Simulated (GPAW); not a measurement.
# A Zn chain with an H atom on top of one atom: converging a transmission, part 2 of 5

Wanted: a convergence study of zero-bias transport through a Zn chain with an H atom on top of one atom, with run times.

GPAW 26.7.0; GPAW LCAO, PAW setups; Landauer transmission from Green's functions with principal layers (ASE), zero bias.

So far, conductance (G₀): step 2 (base settings) 0.751; step 3 (k-points along the lead 2) 0.715; step 4 (k-points along the lead 4) 0.738; step 5 (k-points along the lead 8) 0.750; step 6 (k-points along the lead 30) 0.751.

### Step 8. Varying the width of the vacuum box

The images of the wire across the vacuum must not overlap or polarise each other.

This step: GPAW LCAO, PAW setups; Landauer transmission from Green's functions with principal layers (ASE), zero bias (GPAW 26.7.0).

The cell differs from the one that the last finished run ended in (a 9.000 → 5.000 Å, b 9.000 → 5.000 Å).

run.py

```python
import json
import numpy as np
from ase import Atoms
from ase.transport.calculators import TransportCalculator
from gpaw import GPAW, FermiDirac
from gpaw.lcao.tools import get_lcao_hamiltonian
from scipy.linalg import eigh

# The junction with lead layers at both ends, along the third cell vector
device = Atoms(
    ['Zn', 'Zn', 'Zn', 'Zn', 'Zn', 'Zn', 'Zn', 'H', 'Zn', 'Zn', 'Zn', 'Zn', 'Zn', 'Zn'],
    positions=[
        [2.50000, 2.50000, 1.30000],
        [2.50000, 2.50000, 3.90000],
        [2.50000, 2.50000, 6.50000],
        [2.50000, 2.50000, 9.10000],
        [2.50000, 2.50000, 11.70000],
        [2.50000, 2.50000, 14.30000],
        [2.50000, 2.50000, 16.90000],
        [3.91050, 2.50000, 16.90000],
        [2.50000, 2.50000, 19.50000],
        [2.50000, 2.50000, 22.10000],
        [2.50000, 2.50000, 24.70000],
        [2.50000, 2.50000, 27.30000],
        [2.50000, 2.50000, 29.90000],
        [2.50000, 2.50000, 32.50000]],
    cell=[[5.0, 0.0, 0.0], [0.0, 5.0, 0.0], [0.0, 0.0, 33.8]],
    pbc=True)

# One principal layer of the lead: the first 4 atoms of the device
lead = Atoms(
    ['Zn', 'Zn', 'Zn', 'Zn'],
    positions=[
        [2.50000, 2.50000, 1.30000],
        [2.50000, 2.50000, 3.90000],
        [2.50000, 2.50000, 6.50000],
        [2.50000, 2.50000, 9.10000]],
    cell=[[5.0, 0.0, 0.0], [0.0, 5.0, 0.0], [0.0, 0.0, 10.4]],
    pbc=True)

settings = dict(mode='lcao', basis='dzp', xc='PBE', h=0.2,
                occupations=FermiDirac(0.1), maxiter=250,
                mixer=dict(beta=0.1, nmaxold=8, weight=100.0),
                convergence=dict(density=0.0001))
energies = np.arange(-3, 3 + 1e-9, 0.075)
eta = 0.0001
n1, n2 = 1, 1
# k and -k transmit alike, so half of the mesh across the current serves
mesh = [(i, j) for i in range(n1) for j in range(n2) if (i, j) <= (-i % n1, -j % n2)]
weights = np.array([1 if (i, j) == (-i % n1, -j % n2) else 2 for i, j in mesh]) / (n1 * n2)

# [... helper functions left out ...]
fermi_lead = ground_state(lead, (1, 1, 11), 'lead.txt')
fermi_device = ground_state(device, (1, 1, 3), 'device.txt')
# [... loop over the mesh left out, but for ...]
        # Shift the lead onto the potential of the device's first layer
        shift = ((H[:, 0, 0] - H0[:, 0, 0]) / S0[0, 0]).real.mean()
# [...]
kT = 8.617333e-5 * 500
bias = [0.1, 0.2, 0.5, 1.0, 1.5, 2.0]
# [... integrals and printing left out ...]
```

Launch:

```sh
OMP_NUM_THREADS=1 OPENBLAS_NUM_THREADS=2 python run.py
```

Log:

```text
basis functions: device 278, principal layer 84
Fermi level: lead -0.2399 eV, device -0.4969 eV; lead shifted by 0.0875 eV
largest coupling past the next layer 2.47e-07 eV, largest misfit of the first layer 0.100 eV
  E-E_F (eV)   T (one spin)  channels
    -3.000    7.0719e-01    1.0000
    -2.925    7.1225e-01    1.0000
    -2.850    7.1675e-01    1.0000
    -2.775    7.2069e-01    1.0000
    -2.700    7.2406e-01    1.0000
    -2.625    7.2688e-01    1.0000
    -2.550    7.2915e-01    1.0000
    -2.475    7.3085e-01    1.0000
    -2.400    7.3198e-01    1.0000
    -2.325    7.3255e-01    1.0000
    -2.250    7.3253e-01    1.0000
    -2.175    7.3191e-01    1.0000
    -2.100    7.3067e-01    1.0000
    -2.025    7.2879e-01    1.0000
    -1.950    7.2622e-01    1.0000
    -1.875    7.2293e-01    1.0000
[...]
2.475    2.0740e+00    3.0000
     2.550    2.0835e+00    3.0000
     2.625    2.0907e+00    3.0000
     2.700    2.0965e+00    3.0000
     2.775    2.1017e+00    3.0000
     2.850    2.1064e+00    3.0000
     2.925    2.1110e+00    3.0000
     3.000    2.1153e+00    3.0000
conductance at 500 K: 0.001498 G0 a cell; thermopower 518.9 uV/K
current from the zero-bias T(E) at 0.1 V: 0.014324 uA
current from the zero-bias T(E) at 0.2 V: 0.049172 uA
current from the zero-bias T(E) at 0.5 V: 0.92784 uA
current from the zero-bias T(E) at 1.0 V: 8.0082 uA
current from the zero-bias T(E) at 1.5 V: 23.547 uA
current from the zero-bias T(E) at 2.0 V: 46.791 uA
```

Elapsed: 61 s, on 2 threads of Intel Xeon Platinum 8488C (Sapphire Rapids), shared host; peak memory 0.71 GiB.

Numbers from this step:

| Item | Value |
| --- | --- |
| conductance | 0.001498 G₀ |
| largest coupling past the next principal layer | 2.47e-7 eV |
| largest misfit of the first principal layer | 0.1002 eV |
| shift that aligns the lead | 0.08747 eV |
| transmission at the Fermi level (one spin) | 3.81e-8 |
| open channels of the lead at the Fermi level (one spin) | 0 |

One spin. Transmission, zone mean against energy, zero at the Fermi level:

energy (eV), transmission, zone mean and a bar:
```
    -3.00       0.71 ##########
    -2.77       0.72 ##########
    -2.55       0.73 ##########
    -2.40       0.73 ##########
    -2.17       0.73 ##########
    -1.95       0.73 ##########
    -1.73       0.71 ##########
    -1.57       0.70 ##########
    -1.35       0.67 ##########
    -1.12       0.63 #########
    -0.90       0.57 ########
    -0.75       0.52 #######
    -0.53       0.42 ######
    -0.30       0.27 ####
    -0.07       0.00 
     0.00       0.00 
     0.07       0.00 
     0.30       0.00 
     0.53       0.20 ###
     0.75       0.51 #######
     0.90       0.67 ##########
     1.12       0.84 ############
     1.35       0.93 #############
     1.57       1.00 ##############
     1.73       1.14 ################
     1.95       1.61 #######################
     2.17       1.96 ############################
     2.40       2.06 #############################
     2.55       2.08 ##############################
     2.77       2.10 ##############################
     3.00       2.12 ##############################
```

Crossings of the lead's bands, unfolded to its shortest repeat. The open channels, zone mean by energy, zero at the Fermi level:

energy (eV), open channels, zone mean and a bar:
```
    -3.00       1.00 ##########
    -2.77       1.00 ##########
    -2.55       1.00 ##########
    -2.40       1.00 ##########
    -2.17       1.00 ##########
    -1.95       1.00 ##########
    -1.73       1.00 ##########
    -1.57       1.00 ##########
    -1.35       1.00 ##########
    -1.12       1.00 ##########
    -0.90       1.00 ##########
    -0.75       1.00 ##########
    -0.53       1.00 ##########
    -0.30       1.00 ##########
    -0.07       0.00 
     0.00       0.00 
     0.07       0.00 
     0.30       0.00 
     0.53       1.00 ##########
     0.75       1.00 ##########
     0.90       1.00 ##########
     1.12       1.00 ##########
     1.35       1.00 ##########
     1.57       3.00 ##############################
     1.73       3.00 ##############################
     1.95       3.00 ##############################
     2.17       3.00 ##############################
     2.40       3.00 ##############################
     2.55       3.00 ##############################
     2.77       3.00 ##############################
     3.00       3.00 ##############################
```

Not self-consistent under bias; the bias window is split evenly. Table of current through one cell, from the zero-bias transmission by bias:

```
bias (V)  current through one cell, from the zero-bias transmission (μA)
   0.100                                                          0.0143
   0.200                                                          0.0492
   0.500                                                           0.928
   1.000                                                            8.01
   1.500                                                            23.5
   2.000                                                            46.8
```

The conductance, 0.00150 G₀, lies a factor of 501 below that of the base run.

### Step 9. Width of the vacuum box, box 6 Å

The cell differs from the one that the last finished run ended in (a 5.000 → 6.000 Å, b 5.000 → 6.000 Å).

Edit run.py of step 8 so:

```diff
@@ -12,17 +12,17 @@
     positions=[
-        [2.50000, 2.50000, 1.30000],
-        [2.50000, 2.50000, 3.90000],
-        [2.50000, 2.50000, 6.50000],
-        [2.50000, 2.50000, 9.10000],
-        [2.50000, 2.50000, 11.70000],
-        [2.50000, 2.50000, 14.30000],
-        [2.50000, 2.50000, 16.90000],
-        [3.91050, 2.50000, 16.90000],
-        [2.50000, 2.50000, 19.50000],
-        [2.50000, 2.50000, 22.10000],
-        [2.50000, 2.50000, 24.70000],
-        [2.50000, 2.50000, 27.30000],
-        [2.50000, 2.50000, 29.90000],
-        [2.50000, 2.50000, 32.50000]],
-    cell=[[5.0, 0.0, 0.0], [0.0, 5.0, 0.0], [0.0, 0.0, 33.8]],
+        [3.00000, 3.00000, 1.30000],
+        [3.00000, 3.00000, 3.90000],
+        [3.00000, 3.00000, 6.50000],
+        [3.00000, 3.00000, 9.10000],
+        [3.00000, 3.00000, 11.70000],
+        [3.00000, 3.00000, 14.30000],
+        [3.00000, 3.00000, 16.90000],
+        [4.41050, 3.00000, 16.90000],
+        [3.00000, 3.00000, 19.50000],
+        [3.00000, 3.00000, 22.10000],
+        [3.00000, 3.00000, 24.70000],
+        [3.00000, 3.00000, 27.30000],
+        [3.00000, 3.00000, 29.90000],
+        [3.00000, 3.00000, 32.50000]],
+    cell=[[6.0, 0.0, 0.0], [0.0, 6.0, 0.0], [0.0, 0.0, 33.8]],
     pbc=True)
@@ -33,7 +33,7 @@
     positions=[
-        [2.50000, 2.50000, 1.30000],
-        [2.50000, 2.50000, 3.90000],
-        [2.50000, 2.50000, 6.50000],
-        [2.50000, 2.50000, 9.10000]],
-    cell=[[5.0, 0.0, 0.0], [0.0, 5.0, 0.0], [0.0, 0.0, 10.4]],
+        [3.00000, 3.00000, 1.30000],
+        [3.00000, 3.00000, 3.90000],
+        [3.00000, 3.00000, 6.50000],
+        [3.00000, 3.00000, 9.10000]],
+    cell=[[6.0, 0.0, 0.0], [0.0, 6.0, 0.0], [0.0, 0.0, 10.4]],
     pbc=True)
```

Log:

```text
basis functions: device 278, principal layer 84
Fermi level: lead -0.6749 eV, device -0.9809 eV; lead shifted by 0.0029 eV
largest coupling past the next layer 2.47e-07 eV, largest misfit of the first layer 0.123 eV
  E-E_F (eV)   T (one spin)  channels
    -3.000    6.5437e-01    1.0000
    -2.925    6.6113e-01    1.0000
    -2.850    6.6717e-01    1.0000
    -2.775    6.7251e-01    1.0000
    -2.700    6.7716e-01    1.0000
    -2.625    6.8113e-01    1.0000
    -2.550    6.8441e-01    1.0000
    -2.475    6.8698e-01    1.0000
    -2.400    6.8883e-01    1.0000
    -2.325    6.8993e-01    1.0000
    -2.250    6.9026e-01    1.0000
    -2.175    6.8977e-01    1.0000
    -2.100    6.8842e-01    1.0000
    -2.025    6.8616e-01    1.0000
    -1.950    6.8291e-01    1.0000
    -1.875    6.7860e-01    1.0000
[...]
2.475    2.1550e+00    3.0000
     2.550    2.1636e+00    3.0000
     2.625    2.1714e+00    3.0000
     2.700    2.3091e+00    5.0000
     2.775    2.4871e+00    5.0000
     2.850    2.6601e+00    5.0000
     2.925    2.7993e+00    5.0000
     3.000    2.9003e+00    5.0000
conductance at 500 K: 0.00015327 G0 a cell; thermopower 547.1 uV/K
current from the zero-bias T(E) at 0.1 V: 0.0014682 uA
current from the zero-bias T(E) at 0.2 V: 0.0050865 uA
current from the zero-bias T(E) at 0.5 V: 0.12451 uA
current from the zero-bias T(E) at 1.0 V: 3.4467 uA
current from the zero-bias T(E) at 1.5 V: 17.714 uA
current from the zero-bias T(E) at 2.0 V: 41.119 uA
```

Wall time 50 s (2 threads); peak memory 0.76 GiB.

This step gave:

- conductance: 1.53e-4 G₀
- largest misfit of the first principal layer: 0.1228 eV
- shift that aligns the lead: 0.002947 eV
- transmission at the Fermi level (one spin): 7.02e-8

One spin. Table of transmission, zone mean by energy, zero at the Fermi level:

```
energy (eV)  transmission, zone mean
      -3.00                    0.654
      -2.77                    0.673
      -2.55                    0.684
      -2.40                    0.689
      -2.17                    0.690
      -1.95                    0.683
      -1.73                    0.666
      -1.57                    0.649
      -1.35                    0.609
      -1.12                    0.549
      -0.90                    0.461
      -0.75                    0.381
      -0.53                    0.226
      -0.30                   0.0469
      -0.07                   4.1e-6
       0.00                   7.0e-8
       0.07                   2.3e-8
       0.30                   2.3e-8
       0.53                    0.286
       0.75                    0.641
       0.90                    0.796
       1.12                     1.00
       1.35                     1.30
       1.57                     1.67
       1.73                     1.86
       1.95                     2.03
       2.17                     2.11
       2.40                     2.15
       2.55                     2.16
       2.77                     2.49
       3.00                     2.90
```

Crossings of the lead's bands, unfolded to its shortest repeat. The open channels, zone mean by energy, zero at the Fermi level:

| energy (eV) | open channels, zone mean |
| --- | --- |
| -3.00 | 1 |
| -2.77 | 1 |
| -2.55 | 1 |
| -2.40 | 1 |
| -2.17 | 1 |
| -1.95 | 1 |
| -1.73 | 1 |
| -1.57 | 1 |
| -1.35 | 1 |
| -1.12 | 1 |
| -0.90 | 1 |
| -0.75 | 1 |
| -0.53 | 1 |
| -0.30 | 1 |
| -0.07 | 0 |
| 0.00 | 0 |
| 0.07 | 0 |
| 0.30 | 0 |
| 0.53 | 3 |
| 0.75 | 3 |
| 0.90 | 3 |
| 1.12 | 3 |
| 1.35 | 3 |
| 1.57 | 3 |
| 1.73 | 3 |
| 1.95 | 3 |
| 2.17 | 3 |
| 2.40 | 3 |
| 2.55 | 3 |
| 2.77 | 5 |
| 3.00 | 5 |

Not self-consistent under bias; the bias window is split evenly. The current through one cell, from the zero-bias transmission by bias:

```
bias (V)  current through one cell, from the zero-bias transmission (μA)
   0.100                                                         0.00147
   0.200                                                         0.00509
   0.500                                                           0.125
   1.000                                                            3.45
   1.500                                                            17.7
   2.000                                                            41.1
```

The conductance, 1.5e-4 G₀, lies a factor of 4898 below that of the base run. At -0.15 eV T drops to or jumps from 8.7e-7 where the lead's channel count changes: a band edge of the lead lies in the thermal window, and enters the average.

### Step 10. Varying the width of the vacuum box, box 7.5 × 7.5 Å

The cell differs from the one that the last finished run ended in (a 6.000 → 7.500 Å, b 6.000 → 7.500 Å).

Edit run.py of step 9 so:

```diff
@@ -12,17 +12,17 @@
     positions=[
-        [3.00000, 3.00000, 1.30000],
-        [3.00000, 3.00000, 3.90000],
-        [3.00000, 3.00000, 6.50000],
-        [3.00000, 3.00000, 9.10000],
-        [3.00000, 3.00000, 11.70000],
-        [3.00000, 3.00000, 14.30000],
-        [3.00000, 3.00000, 16.90000],
-        [4.41050, 3.00000, 16.90000],
-        [3.00000, 3.00000, 19.50000],
-        [3.00000, 3.00000, 22.10000],
-        [3.00000, 3.00000, 24.70000],
-        [3.00000, 3.00000, 27.30000],
-        [3.00000, 3.00000, 29.90000],
-        [3.00000, 3.00000, 32.50000]],
-    cell=[[6.0, 0.0, 0.0], [0.0, 6.0, 0.0], [0.0, 0.0, 33.8]],
+        [3.75000, 3.75000, 1.30000],
+        [3.75000, 3.75000, 3.90000],
+        [3.75000, 3.75000, 6.50000],
+        [3.75000, 3.75000, 9.10000],
+        [3.75000, 3.75000, 11.70000],
+        [3.75000, 3.75000, 14.30000],
+        [3.75000, 3.75000, 16.90000],
+        [5.16050, 3.75000, 16.90000],
+        [3.75000, 3.75000, 19.50000],
+        [3.75000, 3.75000, 22.10000],
+        [3.75000, 3.75000, 24.70000],
+        [3.75000, 3.75000, 27.30000],
+        [3.75000, 3.75000, 29.90000],
+        [3.75000, 3.75000, 32.50000]],
+    cell=[[7.5, 0.0, 0.0], [0.0, 7.5, 0.0], [0.0, 0.0, 33.8]],
     pbc=True)
@@ -33,7 +33,7 @@
     positions=[
-        [3.00000, 3.00000, 1.30000],
-        [3.00000, 3.00000, 3.90000],
-        [3.00000, 3.00000, 6.50000],
-        [3.00000, 3.00000, 9.10000]],
-    cell=[[6.0, 0.0, 0.0], [0.0, 6.0, 0.0], [0.0, 0.0, 10.4]],
+        [3.75000, 3.75000, 1.30000],
+        [3.75000, 3.75000, 3.90000],
+        [3.75000, 3.75000, 6.50000],
+        [3.75000, 3.75000, 9.10000]],
+    cell=[[7.5, 0.0, 0.0], [0.0, 7.5, 0.0], [0.0, 0.0, 10.4]],
     pbc=True)
```

Log:

```text
basis functions: device 278, principal layer 84
Fermi level: lead -1.3942 eV, device -1.6281 eV; lead shifted by -0.0355 eV
largest coupling past the next layer 2.45e-07 eV, largest misfit of the first layer 0.043 eV
  E-E_F (eV)   T (one spin)  channels
    -3.000    6.2640e-01    1.0000
    -2.925    6.3377e-01    1.0000
    -2.850    6.4027e-01    1.0000
[...]
2.925    2.2656e+00    3.0000
     3.000    2.2724e+00    3.0000
conductance at 500 K: 0.42244 G0 a cell; thermopower 87.46 uV/K
current from the zero-bias T(E) at 0.1 V: 3.1856 uA
current from the zero-bias T(E) at 0.2 V: 5.9114 uA
current from the zero-bias T(E) at 0.5 V: 9.9405 uA
current from the zero-bias T(E) at 1.0 V: 11.342 uA
current from the zero-bias T(E) at 1.5 V: 20.054 uA
current from the zero-bias T(E) at 2.0 V: 45.212 uA
```

It took 49 s on 2 threads; peak memory 0.93 GiB.

One spin. The transmission, zone mean by energy, zero at the Fermi level:

```csv
energy (eV),"transmission, zone mean"
-3.00,0.626
-2.77,0.646
-2.55,0.658
-2.40,0.663
-2.17,0.663
-1.95,0.654
-1.73,0.635
-1.57,0.614
-1.35,0.569
-1.12,0.501
-0.90,0.402
-0.75,0.310
-0.53,0.126
-0.30,0.00737
-0.07,0.837
0.00,0.872
0.07,5.4e-5
0.30,0.00242
0.53,0.0150
0.75,0.670
0.90,0.990
1.12,1.40
1.35,1.76
1.57,1.99
1.73,2.07
1.95,2.14
2.17,2.18
2.40,2.21
2.55,2.23
2.77,2.25
3.00,2.27
```

The conductance, 0.422 G₀, lies 44 % below that of the base run. At 0.15 eV T drops to or jumps from 2.7e-7 where the lead's channel count changes: a band edge of the lead lies in the thermal window, and enters the average.

[end of part 2 of 5]

[Logs are printed without paths, hosts, clocks, repeated set-up lines and the standing remarks that a program may print on its own settings, such as how far it seeks lower states.]

[Hosts, paths, dates, database ids (printed as entryN), source tags and the programs' standing remarks are cut or masked in the printed files.]
